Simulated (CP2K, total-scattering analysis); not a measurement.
# CaF2: neutron weights and totals by hand

A simulated model of CaF2 at 300 K, fixed volume, from ab initio molecular dynamics with CP2K (PBE-D3(BJ), Gaussian and plane waves, DZVP-MOLOPT-SR basis, GTH potentials, 400 Ry, CSVR thermostat, no spin, fixed volume). The average runs over 1.17 ps of 72 atoms, so shells between rare elements are rough. Mean temperature 298 K, largest m.s.d. 0.29 Å², energy drift -2 meV an atom (last third less first, no steady trend); the first quarter of the run is discarded. Preparation: a classical melt of ZrO2 with the elements renamed and the cell rescaled, then 0.2 ps at 2010 K with a cheaper basis (mean temperature of the first stage 2069 K), too short to forget the start in full. So short a stretch relaxes bonds and nearest shells but still remembers its start. It is rigid on the time of the run. A cell quenched within picoseconds keeps more over- and under-coordinated atoms than a real glass or film, so this is a model of such a quench. Atom fractions Ca 0.3333, F 0.6667; masses Ca 40.078, F 18.998 u; density 2.5200 g/cm³; coherent lengths Ca 4.7, F 5.654 fm. Faber–Ziman partials at a few Q:

| Q (Å⁻¹) | S F–F | S Ca–F | S Ca–Ca |
| --- | --- | --- | --- |
| 3.10 | 0.927 | 2.031 | 0.809 |
| 4.20 | 1.037 | 0.802 | 0.523 |
| 6.20 | 0.967 | 1.367 | 0.891 |

The pair function g(CaF), r in Å, every 0.06 Å up to its first minimum: 2.07 0.14, 2.13 1.39, 2.19 4.07, 2.25 7.07, 2.31 7.61, 2.37 6.08, 2.43 4.14, 2.49 2.57, 2.55 1.69, 2.61 1.13, 2.67 0.88, 2.73 0.56, 2.79 0.41, 2.85 0.34, 2.91 0.24, 2.97 0.23, 3.03 0.22.

**Tasks.** (a) The number density. (b) The neutron weights. (c) The neutron S(Q) at the listed Q. (d) The Bhatia–Thornton terms S_NN and S_CC there. (e) The number of F around Ca.

(a) The mean mass is 0.3333×40.078 + 0.6667×18.998 = 26.024 u, so ρ₀ = 2.5200/(26.024 × 1.66054) = 0.05831 Å⁻³.

(b) ⟨b⟩ = 0.3333×4.7 + 0.6667×5.654 = 5.336 fm. The weight of a pair is ci cj bi bj (2 − δij)/⟨b⟩²: F–F 0.499, Ca–F 0.415, Ca–Ca 0.086; they sum to 1.000.

(c) S = 1 + Σ w (Sij − 1). At 3.10 Å⁻¹: 1 − 0.036 + 0.428 − 0.016 = 1.376; Ca–F pushes up most; F–F pulls down most. At 4.20 Å⁻¹: 1 + 0.018 − 0.082 − 0.041 = 0.895; F–F pushes up most; Ca–F pulls down most. At 6.20 Å⁻¹: 1 − 0.016 + 0.152 − 0.009 = 1.127; Ca–F pushes up most; F–F pulls down most.

(d) S_NN = c₁²S₁₁ + c₂²S₂₂ + 2c₁c₂S₁₂ and S_CC = c₁c₂[1 + c₁c₂(S₁₁ + S₂₂ − 2S₁₂)], with 1 = Ca: 3.10 Å⁻¹: S_NN = 1.40, S_CC/(c₁c₂) = 0.48; 4.20 Å⁻¹: S_NN = 0.88, S_CC/(c₁c₂) = 0.99; 6.20 Å⁻¹: S_NN = 1.14, S_CC/(c₁c₂) = 0.81. A random mixture has S_CC/(c₁c₂) = 1; a value well above it means concentration waves of period 2π/Q: alternation near the main peak or below it, clustering toward Q = 0.

(e) n = 4πρ₀ c(F) Σ r² g Δr. The sum Σ r² g over the listed points is 218.6 Å², so n = 4π × 0.05831 × 0.6667 × 218.6 × 0.06 = 6.41; counting pairs in the frames up to 3.08 Å gives 6.43; the coarse grid accounts for the difference. By balance, each F has n c(Ca)/c(F) = 3.20 Ca.

Wall times in the study that this comes from, which may hold more runs than are used here (CP2K, dynamics, PBE-D3(BJ), CaF2, 72 atoms), all on 4 MPI ranks of Arm Neoverse V1, shared host:

| basis | wall time |
| --- | --- |
| SZV | 14 min |
| DZVP | 2.1 h |
